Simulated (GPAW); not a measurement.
## Quasiparticle gap of GaP (honeycomb monolayer) in GPAW

Wanted: ground state, empty states, screening and self-energy for GaP (honeycomb monolayer).

Calculated with GPAW 26.7.0; LDA and many-body steps on it, plane waves.

Most raw output is cut from this account.

### Step 1. Starting point

The cell holds 2 atoms: 1 Ga and 1 P. Its edges and angles: a = 3.676 Å, b = 3.676 Å, c = 11.400 Å, α = 90.0°, β = 90.0°, γ = 120.0°. Vacuum lies along c.

The start is a generated structure, not a measured one.

### Step 2. Relaxation

This step: GPAW 26.7.0; DFT, LDA, plane waves, PAW.

A relaxation at this level of theory: leftover forces would pass straight into the levels.

Input file run.py:

```python
import json
import numpy as np
from gpaw.mpi import world
from ase import Atoms
from ase.constraints import FixSymmetry
from ase.filters import FrechetCellFilter
from ase.optimize import BFGS
from gpaw import GPAW, PW, FermiDirac

atoms = Atoms(['Ga', 'P'],
    cell=[[3.6762470432, 0.0000000000, 0.0000000000],
      [-1.8381235216, 3.1837233300, 0.0000000000],
      [0.0000000000, 0.0000000000, 11.4000000000]],
    scaled_positions=[[0.3333333333, 0.6666666667, 0.4824561404],
      [0.6666666667, 0.3333333333, 0.5175438596]],
    pbc=(True, True, False))
atoms.set_constraint(FixSymmetry(atoms))
atoms.calc = GPAW(mode=PW(550),
    xc='LDA',
    kpts={'size': (9, 9, 1), 'gamma': True},
    occupations=FermiDirac(0.02),
    convergence={'density': 1e-5},
    txt='relax.txt')
steps = []
opt = BFGS(FrechetCellFilter(atoms, mask=[1, 1, 0, 0, 0, 1]), logfile='bfgs.log')
opt.attach(lambda: steps.append([atoms.get_potential_energy(), atoms.cell[:], atoms.positions.copy(), atoms.get_forces()]))
converged = opt.run(fmax=0.03, steps=50)
res = {'converged': bool(converged), 'steps': steps, 'cell': atoms.cell[:], 'frac': atoms.get_scaled_positions()}

if world.rank == 0:
    with open('result.json', 'w') as f:
        json.dump(res, f, default=lambda x: x.tolist())
```

Launch:

```console
mpirun -n 4 gpaw python run.py
```

Elapsed: 12 s, on 4 MPI ranks of Arm Neoverse V2, shared host; peak memory 0.81 GiB.

Relaxation path:

| step | energy less that of the first step (eV) | largest force (eV/Å) |
| --- | --- | --- |
| 1 | 0.0000 | 0.5005 |
| 2 | -0.1470 | 0.2632 |
| 3 | -0.2273 | 0.0117 |
| 4 | -0.2293 | 0.0235 |

The atoms that moved most (Å):

| atom | dx | dy | dz | length |
| --- | --- | --- | --- | --- |
| Ga1 | 0.000 | 0.000 | -0.017 | 0.017 |
| P2 | 0.000 | 0.000 | 0.017 | 0.017 |

Final coordinates:

```xyz
2
Lattice="3.8499 0.0000 0.0000 -1.9250 3.3341 0.0000 0.0000 0.0000 11.4000" Properties=species:S:1:pos:R:3
Ga    0.0000    2.2228    5.4830
P     1.9250    1.1114    5.9170
```

### Step 3. Ground state

The ground-state density comes first.

Input file run.py:

```python
import json
import numpy as np
from gpaw.mpi import world
from ase import Atoms
from gpaw import GPAW, PW, FermiDirac

atoms = Atoms(['Ga', 'P'],
    cell=[[3.8499347005, 0.0000000000, 0.0000000000],
      [-1.9249673503, 3.3341412536, 0.0000000000],
      [0.0000000000, 0.0000000000, 11.4000000000]],
    scaled_positions=[[0.3333333333, 0.6666666667, 0.4809673606],
      [0.6666666667, 0.3333333333, 0.5190327499]],
    pbc=(True, True, False))
calc = GPAW(mode=PW(450),
    xc='LDA',
    kpts={'size': (9, 9, 1), 'gamma': True},
    occupations=FermiDirac(0.001),
    nbands=-7,
    convergence={'density': 1e-6, 'bands': -3},
    maxiter=100,
    txt='gs.txt')
atoms.calc = calc
res = {'energy': atoms.get_potential_energy()}
kpts = calc.get_ibz_k_points()
res['kpts'] = kpts
res['eigenvalues'] = [calc.get_eigenvalues(kpt=k) for k in range(len(kpts))]
res['n_electrons'] = calc.get_number_of_electrons()
calc.write('gs.gpw')

if world.rank == 0:
    with open('result.json', 'w') as f:
        json.dump(res, f, default=lambda x: x.tolist())
```

Launch:

```console
mpirun -n 4 gpaw python run.py
```

Run time: 3.9 s. Hardware: 4 MPI ranks; peak memory 0.59 GiB; 15 s of CPU time.

Numbers from this step:

```yaml
total_energy: -9.192 eV
gap: 1.854 eV
k_of_the_valence_top: 0.3333, 0.3333, 0
k_of_the_conduction_bottom: 0, 0, 0
least_direct_gap: 2.093 eV
```

The gap is indirect, with the least direct gap 0.24 eV higher.

### Step 4. Bands along the symmetry lines

Levels along a band path, at the cheap level, show where the edges lie and whether the meshes to come will hold them.

Input file run.py:

```python
import json
import numpy as np
from gpaw.mpi import world
from gpaw import GPAW

path = [[0.000000, 0.000000, 0.000000],
    [0.062500, 0.000000, 0.000000],
    [0.125000, 0.000000, 0.000000],
    [0.187500, 0.000000, 0.000000],
    [0.250000, 0.000000, 0.000000],
    [0.312500, 0.000000, 0.000000],
    [0.375000, 0.000000, 0.000000],
    [0.437500, 0.000000, 0.000000],
    [0.500000, 0.000000, 0.000000],
    [0.479167, 0.041667, 0.000000],
    [0.458333, 0.083333, 0.000000],
    [0.437500, 0.125000, 0.000000],
    [0.416667, 0.166667, 0.000000],
    [0.395833, 0.208333, 0.000000],
    [0.375000, 0.250000, 0.000000],
    [0.354167, 0.291667, 0.000000],
    [0.333333, 0.333333, 0.000000],
    [0.291667, 0.291667, 0.000000],
    [0.250000, 0.250000, 0.000000],
    [0.208333, 0.208333, 0.000000],
    [0.166667, 0.166667, 0.000000],
    [0.125000, 0.125000, 0.000000],
    [0.083333, 0.083333, 0.000000],
    [0.041667, 0.041667, 0.000000],
    [0.000000, 0.000000, 0.000000]]
calc = GPAW('gs.gpw').fixed_density(kpts=path,
    symmetry='off',
    nbands=14,
    convergence={'bands': 10},
    txt='bands.txt')
res = {}
kpts = calc.get_ibz_k_points()
res['kpts'] = kpts
res['eigenvalues'] = [calc.get_eigenvalues(kpt=k) for k in range(len(kpts))]
res['n_electrons'] = calc.get_number_of_electrons()

if world.rank == 0:
    with open('result.json', 'w') as f:
        json.dump(res, f, default=lambda x: x.tolist())
```

Launch:

```console
mpirun -n 4 gpaw python run.py
```

The job ended after 4.9 s (4 MPI ranks; peak memory 0.71 GiB).

Numbers from this step:

| Property | Result |
| --- | --- |
| gap | 1.854 eV |
| k of the valence top | 0.3333, 0.3333, 0 |
| k of the conduction bottom | 0, 0, 0 |
| least direct gap | 2.093 eV |

The gap is 1.854 eV, as in the run before at this level.

Electronic bands along the path, in eV, zero at the top of the highest filled band; v1 is the highest filled band, c1 the lowest empty one:

| point | v4 | v3 | v2 | v1 | c1 | c2 | c3 | c4 |
| --- | --- | --- | --- | --- | --- | --- | --- | --- |
| Γ | -11.20 | -2.40 | -0.39 | -0.39 | 1.85 | 3.77 | 4.91 | 4.91 |
| halfway | -10.55 | -3.86 | -1.59 | -1.27 | 2.82 | 3.83 | 5.45 | 6.57 |
| M | -9.44 | -6.25 | -1.88 | -0.46 | 1.99 | 2.63 | 6.80 | 7.46 |
| halfway | -9.29 | -6.21 | -2.93 | -0.25 | 2.16 | 4.17 | 6.36 | 7.41 |
| K | -9.08 | -6.25 | -3.67 | 0.00 | 2.09 | 5.60 | 6.41 | 7.65 |
| halfway | -10.35 | -4.25 | -1.95 | -1.37 | 3.39 | 4.56 | 4.94 | 5.79 |
| Γ | -11.20 | -2.40 | -0.39 | -0.39 | 1.85 | 3.77 | 4.91 | 4.91 |

### Step 5. Empty states on the mesh, 9×9×1 mesh, 342 bands

The sums over transitions need many empty states on a uniform mesh; this step solves for them.

Input file run.py:

```python
import json
import numpy as np
from gpaw.mpi import world
from gpaw import GPAW

calc = GPAW('gs.gpw').fixed_density(kpts={'size': (9, 9, 1), 'gamma': True},
    parallel={'domain': 1, 'band': 1},
    txt='nscf.txt')
calc.diagonalize_full_hamiltonian(nbands=342)
calc.write('full.gpw', mode='all')
res = {}
kpts = calc.get_ibz_k_points()
res['kpts'] = kpts
res['eigenvalues'] = [calc.get_eigenvalues(kpt=k) for k in range(len(kpts))]
res['n_electrons'] = calc.get_number_of_electrons()

if world.rank == 0:
    with open('result.json', 'w') as f:
        json.dump(res, f, default=lambda x: x.tolist())
```

Launch:

```console
mpirun -n 4 gpaw python run.py
```

Elapsed: 77 s, on 4 MPI ranks; peak memory 3.9 GiB.

This step gave:

```yaml
gap: 1.854 eV
k_of_the_valence_top: 0.3333, 0.3333, 0
k_of_the_conduction_bottom: 0, 0, 0
least_direct_gap: 2.093 eV
k_points_computed: 12
lowest_point_of_the_top_converged_band_above_the_valence_top: 100.3010 eV
```

On this mesh the gap is 1.854 eV.

### Step 6. Screening and self-energy, 9×9×1 mesh, 154 bands, screening to 60 eV

G0W0 replaces the xc potential by the self-energy, built once from these orbitals. Only a window of levels is corrected, while the sums run over the empty bands that the input names.

This step: G0W0 on LDA, plane waves, PAW.

Input file run.py:

```python
import json
import numpy as np
from gpaw.mpi import world
from gpaw.response.g0w0 import G0W0

gw = G0W0('full.gpw',
    filename='gw',
    kpts=[0, 6],
    bands=(2, 6),
    ecut=60,
    nbands=154,
    truncation='2D',
    integrate_gamma='sphere',
    q0_correction=True,
    frequencies={'type': 'nonlinear', 'domega0': 0.15, 'omega2': 15.0},
    eta=0.1,
    nblocksmax=True)
gw.calculate()
res = {mode: {k: v for k, v in r.items() if k != 'sigma_eskwn'}
       for mode, r in gw.all_results.items()}

if world.rank == 0:
    with open('result.json', 'w') as f:
        json.dump(res, f, default=lambda x: x.tolist())
```

Launch:

```console
mpirun -n 4 gpaw python run.py
```

Elapsed: 82 s, on 4 MPI ranks; peak memory 1.4 GiB.

Numbers from this step:

```yaml
g0w0_gap_on_the_points_computed: 3.592 eV
least_direct_g0w0_gap_on_the_computed_points: 3.592 eV
z_at_the_valence_top: 0.7121
z_at_the_conduction_bottom: 0.7378
starting_gap_on_the_mesh: 1.854 eV
k_of_the_valence_top: 0.3333, 0.3333, 0
k_of_the_conduction_bottom: 0.3333, 0.3333, 0
```

The gap on the mesh goes from 1.85 eV to 3.59 eV, a correction of +1.74 eV.

Limits: finite bands, cutoff and mesh; no spin-orbit coupling. v1 is the top filled band, c1 the lowest empty one. The levels before and after the correction (eV, zero at the valence-band top of each column):

```csv
,conduction bottom,valence top
Kohn-Sham,1.85,0.00
G0W0,3.59,0.00
```

```
                        level  energy (eV)
Kohn-Sham  (0.333 0.333 0) v2       -3.672
Kohn-Sham  (0.333 0.333 0) v1        0.000
Kohn-Sham  (0.333 0.333 0) c1        2.093
Kohn-Sham  (0.333 0.333 0) c2        5.602
     G0W0  (0.333 0.333 0) v2       -3.610
     G0W0  (0.333 0.333 0) v1        0.000
     G0W0  (0.333 0.333 0) c1        3.592
     G0W0  (0.333 0.333 0) c2        6.780
```

### Step 7. Where the time went

Times are wall times on 4 MPI ranks of Arm Neoverse V2, shared host, good to a factor of about two.

| step | time | share | memory (GiB) |
| --- | --- | --- | --- |
| relaxation | 12 s | 6 % | 0.81 |
| ground state | 3.9 s | 2 % | 0.59 |
| bands along the symmetry lines | 4.9 s | 3 % | 0.71 |
| empty states on the mesh | 77 s | 43 % | 3.9 |
| screening and self-energy | 82 s | 46 % | 1.4 |

### Step 8. Outcome

```yaml
lda_gap: 1.85 eV, indirect
g0w0_gap_on_the_mesh: 3.59 eV
gw_settings: 9×9×1 mesh, 154 bands, screening to 60 eV, full frequency, Hilbert transform
known_limits: not at the basis limit; no spin-orbit coupling
```

What this shows: G0W0 moves the gap on the mesh from 1.85 eV to 3.59 eV (+1.74 eV), with Z of 0.71 and 0.74 at the edges. Only 2 of the mesh's irreducible points were corrected, so a valley elsewhere could overtake. Bands and cutoff are finite, so the gap is not at the basis limit. The miss can reach some tenths of an eV and take either sign; the mesh is an error of its own. These stock PAW sets were not made for GW; the filled d or f shell of Ga lies in the frozen core, which bears on start and correction. In the G0W0 run levels were corrected at 2 k points alone, so a gap called «on the mesh» is the least over those, and an edge elsewhere would be missed. The many-body steps are scalar-relativistic: spin-orbit coupling is not in them.

[Paths, hosts, dates, memory and timing lines, banners, echoed tables and standing remarks are left out of the program output.]

[Logs are printed without paths, hosts, clocks, repeated set-up lines and the standing remarks that a program may print on its own settings, such as how far it seeks lower states.]

[Runs of the session that timed out or met a known fault of the program may be left out.]

[Hosts, paths, dates, database ids (printed as entryN), source tags and the programs' standing remarks are cut or masked in the printed files.]
